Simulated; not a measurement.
# 4-layer 1T-CaCl2 (AA) in a perpendicular field, part 2 of 2

Wanted: the out-of-plane response of the 4-layer 1T-CaCl2 (AA). A positive field points along +c.

Plane-wave DFT, PBE-D3(BJ), built-in PAW (set soft_1); PAW set soft_1.

So far. Step 2 (Relaxing the slab): The lattice constant a goes from 3.762 to 4.077 Å.

## Step 3: Atoms held, field 0

A sawtooth potential applies the field, turning back in the middle of the vacuum. With the dipole correction the typed value is the field outside the slab. The induced dipole is small, so the SCF threshold is tight.

The cell differs from the one that the last finished run ended in (c 75.589 → 38.069 Å).

input.yaml reads:

```yaml
crystal:
  lattice:
    - [4.0768400318, 0.0, 0.0]
    - [-2.0384200159, 3.5306470347, 0.0]
    - [0.0, 0.0, 38.0689894599]
  atoms:
    - { symbol: Cl, position: [0.6666666667, 0.3333333333, 0.2364128948] }
    - { symbol: Ca, position: [0.0, 0.0, 0.2735826969] }
    - { symbol: Cl, position: [0.3333333333, 0.6666666667, 0.3105380859] }
    - { symbol: Cl, position: [0.6666666667, 0.3333333333, 0.3877071231] }
    - { symbol: Ca, position: [0.0, 0.0, 0.4246197518] }
    - { symbol: Cl, position: [0.3333333333, 0.6666666667, 0.4615224618] }
    - { symbol: Cl, position: [0.6666666667, 0.3333333333, 0.5384775382] }
    - { symbol: Ca, position: [0.0, 0.0, 0.5753802482] }
    - { symbol: Cl, position: [0.3333333333, 0.6666666667, 0.6122928769] }
    - { symbol: Cl, position: [0.6666666667, 0.3333333333, 0.6894619141] }
    - { symbol: Ca, position: [0.0, 0.0, 0.7264173031] }
    - { symbol: Cl, position: [0.3333333333, 0.6666666667, 0.7635871052] }
kpoints:
  mp_grid: { grid: [12, 12, 1] }
  band_path:
    path: [[0, 0, 0], [0.5, 0, 0], [0.33333333, 0.33333333, 0], [0, 0, 0]]
    npoints: 16
hamiltonian:
  xc: pbe
  dispersion: d3bj
  pseudopotentials: { kind: paw, paw: { folder: soft_1 } }
scf:
  occupations: { method: fermi_dirac, width: 0.02585 }
  convergence: { dr2_threshold: 1.0e-10 }
efield:
  axis: 3
  dipole_correction: true
  ramp_position: 0.97
  ramp_width: 0.06
  amplitude: 0
output:
  dos: { projected: true, e_range: [-6, 5] }
  write_potential: true
  write_density: true
  volumetric_format: npy
  elf: true
```

Started as:

```bash
$ dft run input.yaml --threads 4 --pin off --max-ram 8192MiB --backend cpu --events-out ev --progress --plain --runs-dir out
```

Numbers of over 12 decimals in the logs are rounded to 6 here.

What it wrote:

```text
[...]
Crystal: 12 atoms, lattice volume = 547.961 Å³
Basis set: ecut = 420 eV, 10675 PW (Γ)
Bands: 60, of which v1, the nominal top of the filled ones, is band 48 counted from 1 (47 counted from 0)
Symmetry: 6 space group operations
k-points: 19 of 144 (time reversal used)
[...]
SCF iter   1: F=—  HF=-15935.441283 eV  |F-HF|=—  |Δ(HF+E_count)|=         —  Δρ=2.10e-2  dr2=4.32e0  ethr=3.10e-3  p=0.000 e·Å  D=2.10e-14 V/Å  ΔV_dip=-0.00 eV  dr2_dipole=1.87e-7  V_vac-E_F(+/−)=6.60/6.60 eV  ⟨swp⟩=18.3  Hψ=8297  notcnv=0  defer=8
efield: sawtooth ramp at fractional position 0.9700 (set: `efield.ramp_position`, or a place that a band, a saddle search or an elastic batch's reference lends), width 0.0600; the density the first Hamiltonian is built on has a dipole p = 0.000 e·Å; the dipole correction subtracts the counter field D = 2.10e-14 V/Å, which shifts the + side's vacuum level by -0.00 eV against the − side's; the planar-averaged density in the ramp window peaks in size at 6.0e-8 e/Å³
[...]
SCF iter   2: F=—  HF=-15934.386858 eV  |F-HF|=—  |Δ(HF+E_count)|=    1.05e0  Δρ=8.57e-3  dr2=5.17e-1  ethr=3.10e-3  p=-0.000 e·Å  D=-9.90e-5 V/Å  ΔV_dip=0.00 eV  dr2_dipole=7.27e-8  V_vac-E_F(+/−)=5.77/5.76 eV  ⟨swp⟩=2.2  Hψ=1880  notcnv=0  defer=119
[...]
SCF iter  11: F=-15934.501954 eV  HF=-15934.501954 eV  |F-HF|=4.55e-11  |Δ(HF+E_count)|=  2.04e-10  Δρ=9.84e-8  dr2=5.70e-11  ethr=1.00e-12  p=-0.000 e·Å  D=-1.88e-8 V/Å  ΔV_dip=0.00 eV  dr2_dipole=4.70e-14  V_vac-E_F(+/−)=5.23/5.23 eV  ⟨swp⟩=16.6  Hψ=5942  notcnv=0
SCF 1 converged in 11 iterations: F = -15934.501954 eV  dr2 = 5.70e-11
[...]
NSCF: frozen V_eff on 49 k-points
efield: sawtooth ramp at fractional position 0.9700 (kept from the solve that this one continues, or follows in the run), width 0.0600; the density the first Hamiltonian is built on has a dipole p = -0.000 e·Å; the dipole correction subtracts the counter field D = -1.88e-8 V/Å, which shifts the + side's vacuum level by +0.00 eV against the − side's; the planar-averaged density in the ramp window peaks in size at 7.4e-8 e/Å³
WARN: The output density's exchange-correlation potential varies sharply where the density is thin. Do not read a vacuum level from v_tot or v_xc, or from such a field of the output density. On a cell that repeats whose density bears no net charge and no dipole along the vacuum's axis use v_es (v_loc + v_h of the components); under efield.dipole_correction with no amplitude use v_es + v_field, which holds any externa [...]
SCF converged after 11 iterations
Free energy (F): -15934.501954 eV
[...]
Internal energy: -15934.501954 eV  (E = F + TS)
E sigma→0 (E₀):  -15934.501954 eV
Fermi energy:    0.664241 eV
Dipole field:    D = 0.000000 V/Å  (p = 0.000000 e·Å, saw-weighted, corrected)
Work function:   Φ+ = 5.2310 eV   Φ− = 5.2310 eV
Levels:          The Fermi level and band energies are counted from a zero that moves with the ramp; work functions are not
[...]
--- Band table (eV; the first three rows and the last of 19) ---
  k-point 0: bands = [... 44 lower, -2.3887, -2.3887, -2.2338, -2.0083, 3.6974, 3.8658, 4.1056, 4.1303, ... 8 higher]
  k-point 1: bands = [... 44 lower, -2.4150, -2.3926, -2.1871, -2.0164, 3.8663, 3.9886, 4.0603, 4.1016, ... 8 higher]
  k-point 2: bands = [... 44 lower, -2.4695, -2.3175, -2.1748, -2.0731, 3.8371, 3.8863, 3.9454, 3.9915, ... 8 higher]
  k-point 18: bands = [... 44 lower, -2.6820, -2.6820, -2.5888, -2.5888, 4.2032, 4.3276, 4.4819, 4.5817, ... 8 higher]
```

Run time: 44 s. Hardware: 4 threads of Arm Neoverse V2, shared host; peak memory 1.7 GiB.

This step gave:

```
dipole along the normal            : 4.77e-7 e·Å
gap along the path                 : 5.334 eV
smallest direct gap along the path : 5.706 eV
ionisation energy, upper face      : 7.904 eV
electron affinity, upper face      : 2.570 eV
gap, the smaller of path and mesh  : 5.334 eV
```

Running mean over a fixed 2.5 Å (it still follows the layers) of the planar mean; the ramp of the sawtooth is left out. Electron's electrostatic potential energy less the Fermi level against z:

z (Å), electron's electrostatic potential energy less the Fermi level (eV) and a bar from the least value:
```
        4       5.23 ##############################
        5       5.23 ##############################
        6       5.22 ##############################
        7       4.90 #############################
        8       1.93 ####################
        9      -1.99 #########
       10      -5.07 
       11      -4.98 #
       12      -1.25 ###########
       13       1.79 ####################
       14       0.80 #################
       15      -3.23 ######
       16      -5.18 
       17      -4.51 ##
       18      -0.26 ##############
       19       1.98 #####################
       20      -0.03 ###############
       21      -4.30 ###
       22      -5.19 
       23      -3.54 #####
       24       0.59 #################
       25       1.89 ####################
       26      -0.95 ############
       27      -4.88 #
       28      -5.10 
       29      -2.33 ########
       30       1.67 ####################
       31       4.79 #############################
       32       5.22 ##############################
       33       5.23 ##############################
       34       5.23 ##############################
```

The density of states has structure finer than the step of the table below, so its rows give means over 0.25 eV, whole bins alone (the curve runs from -6 to 3.32 eV). Peaks (eV: height): -4.540: 62.3, -3.930: 47.6, -3.850: 58.8, -3.520: 42.7, -3.460: 43.9, -3.350: 40.2, -3.300: 36.2.

Table of density of states by energy, zero at the Fermi level of the run, which the smearing sets inside the gap; means over each step:

```tsv
energy (eV)	density of states (states/eV a cell)
-5.25	0
-5.00	1.41
-4.75	16.7
-4.50	25.4
-4.25	16.4
-4.00	24.4
-3.75	32.9
-3.50	33.1
-3.25	26.8
-3.00	14.3
-2.75	2.65
-2.50	0
-2.25	0
-2.00	0
-1.75	0
-1.50	0
-1.25	0
-1.00	0
-0.75	0
-0.50	0
-0.25	0
0.00	0
0.25	0
0.50	0
0.75	0
1.00	0
1.25	0
1.50	0
1.75	0
2.00	0
2.25	0
2.50	0
2.75	2.71
3.00	9.04
```

Projected DOS per atom over height of the atomic layer and energy from the Fermi level. Layers: Cl Ca Cl Cl Ca Cl Cl Ca Cl Cl Ca Cl from below.

Ten even steps from '0' (0.00 states/eV) to '9' (4.51 states/eV), each cell a mean:
```
000000000000
000000000000
000000000000
000000000000
000000000000
000000000000
000000000000
000000000000
000000000000
000000000000
000000000000
000000000000
000000000000
000000000000
101101101101
707707707707
907707707709
505505505505
506505505605
001101101100
000000000000
000000000000
```
Columns: height of the atomic layer (Å) from 9 to 29.1 (not evenly spaced); rows upwards: energy from the Fermi level (eV) from -5.96 to 3.31.

Electronic bands along the path, in eV, zero at the Fermi level of the run, which the smearing sets inside the gap:

```tsv
point	band 45	band 46	band 47	band 48	band 49	band 50	band 51	band 52
Γ	-3.05	-3.05	-2.90	-2.67	3.03	3.20	3.44	3.47
halfway	-3.07	-2.99	-2.91	-2.84	2.98	3.05	3.13	3.19
M	-3.37	-3.31	-3.19	-3.11	2.66	2.74	2.84	2.93
halfway	-3.32	-3.31	-3.24	-3.18	3.03	3.11	3.20	3.27
K	-3.35	-3.35	-3.25	-3.25	3.54	3.66	3.82	3.92
halfway	-3.03	-2.99	-2.96	-2.94	3.32	3.33	3.35	3.36
Γ	-3.05	-3.05	-2.90	-2.67	3.03	3.20	3.44	3.47
```

ELF in the ca plane at fractional y = 0.000, with atoms of Ca within 0.2 Å of it. It is the smooth field of the valence electrons, not physical close to the nuclei.

Values, 6 rows by 16 columns, each cell a mean:
```
0.00 0.00 0.00 0.00 0.00 0.00 0.02 0.06 0.73 0.67 0.04 0.01 0.02 0.17 0.80 0.50
0.00 0.00 0.00 0.00 0.00 0.02 0.21 0.36 0.19 0.18 0.37 0.08 0.20 0.30 0.21 0.19
0.00 0.00 0.00 0.00 0.00 0.07 0.46 0.72 0.28 0.35 0.71 0.19 0.40 0.70 0.16 0.50
0.00 0.00 0.00 0.00 0.00 0.06 0.42 0.68 0.22 0.28 0.67 0.17 0.37 0.64 0.12 0.43
0.00 0.00 0.00 0.00 0.00 0.01 0.12 0.21 0.33 0.29 0.22 0.05 0.13 0.18 0.41 0.21
0.00 0.00 0.00 0.00 0.00 0.00 0.01 0.07 0.78 0.74 0.03 0.01 0.01 0.21 0.82 0.58
```
Columns run along c (16.0 Å, from fractional 0.04 to 0.47 of the cell), rows up along a (4.1 Å). Atoms in or near the plane, at fractional coordinates: Ca at (0.27, 0.00), Ca at (0.42, 0.00).

Electrostatic potential energy in the ca plane at fractional y = 0.000, with atoms of Ca within 0.2 Å of it. With pseudopotentials it is smooth inside the atoms' cores, unlike the true potential.

Ten even steps from '0' (-44 eV) to '9' (6 eV), each cell a mean:
```
99999999999999999999874000378999999987300037
99999999999999999999986323689999999998632368
99999999999999999999998777889999999998877788
99999999999999999999999888999999999999988899
99999999999999999999999999999999999999999999
99999999999999999999999999999999999999999999
99999999999999999999999999999999999999999999
99999999999999999999998888899999999999888889
99999999999999999999987645789999999998754578
99999999999999999999985101478999999987510157
99999999999999999999873000278999999987300037
```
Columns run along c (16.0 Å, from fractional 0.04 to 0.47 of the cell; values clipped at the 3rd and 97th percentile), rows up along a (4.1 Å). Atoms in or near the plane, at fractional coordinates: Ca at (0.27, 0.00), Ca at (0.42, 0.00).

Valence density in the ca plane at fractional y = 0.000, with atoms of Ca within 0.2 Å of it. It is the smooth field of the valence electrons, not physical close to the nuclei.

Ten steps, logarithmic in the rise over the least value, from '0' (0.0 e/Å³) to '9' (6.5 e/Å³), each cell a mean:
```
00000000000000000000026899731000000013699862
00000000000000000000114677421000000012467642
00000000000000000001112343221100000112234322
00000000000000000012222111222210001222211122
00000000000000000012332111233221011233211123
00000000000000000112332111233321012233211123
00000000000000000012322111223211011232211122
00000000000000000011222222222110001122222222
00000000000000000001113565321100000111356531
00000000000000000000025888621000000012588852
00000000000000000000026999731000000013799973
```
Columns run along c (16.0 Å, from fractional 0.04 to 0.47 of the cell), rows up along a (4.1 Å). Atoms in or near the plane, at fractional coordinates: Ca at (0.27, 0.00), Ca at (0.42, 0.00).

The gap is 5.33 eV, with the valence edge 7.90 eV and the conduction edge 2.57 eV under the upper vacuum level.

## Step 4: Atoms held, field 0.1 V/Å

Edit input.yaml of step 3 so:

```diff
@@ -33,7 +33,6 @@
   dipole_correction: true
-  ramp_position: 0.97
-  ramp_width: 0.06
-  amplitude: 0
+  ramp_position: 0.9606
+  ramp_width: 0.0788
+  amplitude: 0.1
 output:
-  dos: { projected: true, e_range: [-6, 5] }
   write_potential: true
@@ -41,2 +40 @@
   volumetric_format: npy
-  elf: true
```

What it wrote:

```text
[...]
Crystal: 12 atoms, lattice volume = 547.961 Å³
Basis set: ecut = 420 eV, 10675 PW (Γ)
Bands: 60, of which v1, the nominal top of the filled ones, is band 48 counted from 1 (47 counted from 0)
Symmetry: 6 space group operations
k-points: 19 of 144 (time reversal used)
[...]
k-point 0: bands = [... 44 lower, -2.2251, -2.0846, -2.0846, -1.8791, 3.5016, 3.8407, 3.8407, 3.8682, ... 8 higher]
  k-point 1: bands = [... 44 lower, -2.2142, -2.1531, -2.1153, -1.8699, 3.6500, 3.7936, 3.9168, 3.9571, ... 8 higher]
  k-point 2: bands = [... 44 lower, -2.3351, -2.1980, -2.1294, -1.8873, 3.5769, 3.7964, 4.0188, 4.1249, ... 8 higher]
  k-point 18: bands = [... 44 lower, -2.5974, -2.5893, -2.4013, -2.3598, 4.0180, 4.2777, 4.2998, 4.3003, ... 8 higher]
[key lines of the parts left out:]
SCF converged after 12 iterations
Free energy (F): -15934.507591 eV
Fermi energy:    0.632716 eV
Dipole field:    D = 0.037225 V/Å  (p = 0.112726 e·Å, saw-weighted, corrected)
```

Wall time 44 s (4 threads); peak memory 1.5 GiB; 2.9 min of CPU time.

The dipole is 0.113 e·Å, and the gap 4.972 eV.

## Step 5: Single point, field -0.1 V/Å

Edit input.yaml of step 4 so:

```diff
@@ -35,3 +35,3 @@
   ramp_width: 0.0788
-  amplitude: 0.1
+  amplitude: -0.1
 output:
```

What it wrote:

```text
[...]
Crystal: 12 atoms, lattice volume = 547.961 Å³
Basis set: ecut = 420 eV, 10675 PW (Γ)
Bands: 60, of which v1, the nominal top of the filled ones, is band 48 counted from 1 (47 counted from 0)
Symmetry: 6 space group operations
k-points: 19 of 144 (time reversal used)
[...]
k-point 0: bands = [... 44 lower, -2.2251, -2.0846, -2.0846, -1.8791, 3.5016, 3.8407, 3.8407, 3.8682, ... 8 higher]
  k-point 1: bands = [... 44 lower, -2.2142, -2.1531, -2.1153, -1.8699, 3.6500, 3.7936, 3.9168, 3.9571, ... 8 higher]
  k-point 2: bands = [... 44 lower, -2.3351, -2.1980, -2.1294, -1.8873, 3.5769, 3.7964, 4.0188, 4.1249, ... 8 higher]
  k-point 18: bands = [... 44 lower, -2.5974, -2.5893, -2.4013, -2.3597, 4.0180, 4.2777, 4.2998, 4.3003, ... 8 higher]
[key lines of the parts left out:]
SCF converged after 11 iterations
Free energy (F): -15934.507591 eV
Fermi energy:    0.632717 eV
Dipole field:    D = -0.037225 V/Å  (p = -0.112725 e·Å, saw-weighted, corrected)
```

It took 43 s on 4 threads; peak memory 1.5 GiB.

The dipole is -0.113 e·Å, and the gap 4.972 eV.

## Step 6: Single point, field 0.2 V/Å

Edit input.yaml of step 5 so:

```diff
@@ -35,3 +35,3 @@
   ramp_width: 0.0788
-  amplitude: -0.1
+  amplitude: 0.2
 output:
```

What it wrote:

```text
[...]
Crystal: 12 atoms, lattice volume = 547.961 Å³
Basis set: ecut = 420 eV, 10675 PW (Γ)
Bands: 60, of which v1, the nominal top of the filled ones, is band 48 counted from 1 (47 counted from 0)
Symmetry: 6 space group operations
k-points: 19 of 144 (time reversal used)
[...]
k-point 0: bands = [... 44 lower, -2.1451, -1.7457, -1.7457, -1.6222, 3.1756, 3.5075, 3.5075, 3.7679, ... 8 higher]
  k-point 1: bands = [... 44 lower, -2.0933, -1.8518, -1.7765, -1.5991, 3.3149, 3.4647, 3.5835, 3.8323, ... 8 higher]
  k-point 2: bands = [... 44 lower, -2.1679, -1.9741, -1.8592, -1.5897, 3.2461, 3.6777, 3.7913, 3.7943, ... 8 higher]
  k-point 18: bands = [... 44 lower, -2.4376, -2.2668, -2.1180, -2.0187, 3.7138, 3.9660, 3.9700, 4.1685, ... 8 higher]
[key lines of the parts left out:]
SCF converged after 12 iterations
Free energy (F): -15934.524500 eV
Fermi energy:    0.618187 eV
Dipole field:    D = 0.074457 V/Å  (p = 0.225471 e·Å, saw-weighted, corrected)
```

Elapsed: 44 s, on 4 threads; peak memory 1.5 GiB; 2.9 min of CPU time.

The dipole is 0.225 e·Å, and the gap 4.370 eV.

## Step 7: Atoms held, field 0.3 V/Å

Edit input.yaml of step 6 so:

```diff
@@ -35,3 +35,3 @@
   ramp_width: 0.0788
-  amplitude: 0.2
+  amplitude: 0.3
 output:
```

What it wrote:

```text
[...]
Crystal: 12 atoms, lattice volume = 547.961 Å³
Basis set: ecut = 420 eV, 10675 PW (Γ)
Bands: 60, of which v1, the nominal top of the filled ones, is band 48 counted from 1 (47 counted from 0)
Symmetry: 6 space group operations
k-points: 19 of 144 (time reversal used)
[...]
k-point 0: bands = [... 44 lower, -2.0261, -1.4029, -1.4029, -1.3238, 2.8063, 3.1731, 3.1731, 3.5236, ... 8 higher]
  k-point 1: bands = [... 44 lower, -1.9662, -1.5127, -1.4334, -1.2928, 2.9423, 3.1234, 3.2491, 3.5748, ... 8 higher]
  k-point 2: bands = [... 44 lower, -1.9638, -1.7146, -1.5149, -1.2694, 2.9095, 3.3792, 3.4569, 3.5633, ... 8 higher]
  k-point 18: bands = [... 44 lower, -2.2663, -1.9302, -1.8193, -1.6617, 3.3896, 3.6296, 3.6383, 4.0546, ... 8 higher]
[key lines of the parts left out:]
SCF converged after 12 iterations
Free energy (F): -15934.552686 eV
Fermi energy:    0.613467 eV
Dipole field:    D = 0.111702 V/Å  (p = 0.338259 e·Å, saw-weighted, corrected)
```

The job ended after 44 s (4 threads; peak memory 1.5 GiB).

The dipole is 0.338 e·Å, and the gap 3.721 eV.

## Step 8: Response, atoms held

This step: plane-wave DFT, PBE-D3(BJ), built-in PAW (set soft_1); response to a field along the normal, atoms held; PAW set soft_1.

The dipoles give the slope, and the difference of two potentials shows where the field is screened.

This step gave:

```
equivalent conductor thickness p/(ε₀AE) : 14.17 Å
distance between the outer atoms        : 20.07 Å
```

The dipole of the cell by applied field:

```tsv
applied field (V/Å)	dipole of the cell (e·Å)
-0.100	-0.113
0.000	4.8e-7
0.100	0.113
0.200	0.225
0.300	0.338
```

Local field over the applied field, running mean. From the potentials at -0.1 and 0.1 V/Å; running mean over 2.8 Å. Table of local field over applied field by z:

```tsv
z (Å)	local field over applied field
5	0.998
6	0.982
7	0.866
8	0.610
9	0.386
10	0.289
11	0.300
12	0.403
13	0.493
14	0.469
15	0.350
16	0.287
17	0.317
18	0.434
19	0.495
20	0.442
21	0.323
22	0.286
23	0.342
24	0.463
25	0.495
26	0.412
27	0.304
28	0.288
29	0.374
30	0.591
31	0.851
32	0.979
33	0.998
```

The induced electron density oscillates, so the rows of the table below give means over windows of 2.83 Å about each position, cut where the curve ends. Its maxima inside the range that stand out by 2 % of the span (Å: e/Å³ per V/Å): 8.2: 0.00334, 11.0: 0.00103, 14.0: 0.00291, 16.8: 0.00102, 19.8: 0.00289, 22.5: 1.0e-3, 25.4: 0.00288, 28.3: 0.00109. Its minima: 9.8: -0.00109, 12.6: -0.00288, 15.6: -1.0e-3, 18.3: -0.00289, 21.3: -0.00102, 24.1: -0.00291, 27.1: -0.00103, 29.9: -0.00334.

Electrons, planar mean, per unit field. The induced electron density by z; means over each step:

z (Å), induced electron density (e/Å³ per V/Å) and a bar from the least value:
```
     5.43    0.00006 ###############
     8.26    0.00137 ##############################
    11.09   -0.00038 ##########
    13.92    0.00039 ###################
    16.75   -0.00031 ###########
    19.58    0.00033 ##################
    22.41   -0.00026 ############
    25.24    0.00027 ##################
    28.07   -0.00018 #############
    30.90   -0.00131
```

The smaller of the gaps on the path and on the k-mesh, counted as 0 under 0.03 eV; in a wide-gap layer a fall can come from a state in the tilted vacuum. The gap by applied field:

```tsv
applied field (V/Å)	gap (eV)
-0.100	4.97
0.000	5.33
0.100	4.97
0.200	4.37
0.300	3.72
```

By hand: between -0.1 and 0.1 V/Å the dipole changes by 0.2255 e·Å, a slope of 1.127 e·Å²/V. A perfect conductor of thickness t has p = ε₀AEt, so t = 180.95 × 1.127 / 14.394 = 14.17 Å (e/ε₀ = 180.95 V·Å, A in Å²).

The induced dipole is that of a conductor 14.17 Å thick.

## Step 9: What came out

```json
{"gap without field": "5.33 eV", "ionisation energy, upper face": "7.90 eV", "electron affinity, upper face": "2.57 eV", "equivalent conductor thickness, atoms held": "14.2 Å"}
```

**Reading.** The induced dipole equals that of a perfect conductor 14.17 Å thick, while the outer atoms lie 20.07 Å apart; an out-of-plane ε follows only once a thickness t is chosen, by 1 − 1/ε = 14.17 Å / t. The gap goes from 5.33 eV to 3.72 eV at 0.3 V/Å. In a field the lowest empty level of a wide-gap layer can be a state in the vacuum, whose place depends on the cell. With the field reversed the gap is 4.97 eV at -0.1 V/Å. Semilocal functionals give gaps that are too small, and excitons are not included.

[Logs are printed without paths, hosts, clocks, repeated set-up lines and the standing remarks that a program may print on its own settings, such as how far it seeks lower states.]

[Hosts, paths, dates, database ids (printed as entryN), source tags and the programs' standing remarks are cut or masked in the printed files.]

[Maps of the electrostatic potential energy from the program leave out the sawtooth potential of an applied field or a dipole correction, so their vacuum need not be flat; planar profiles and work functions include it.]
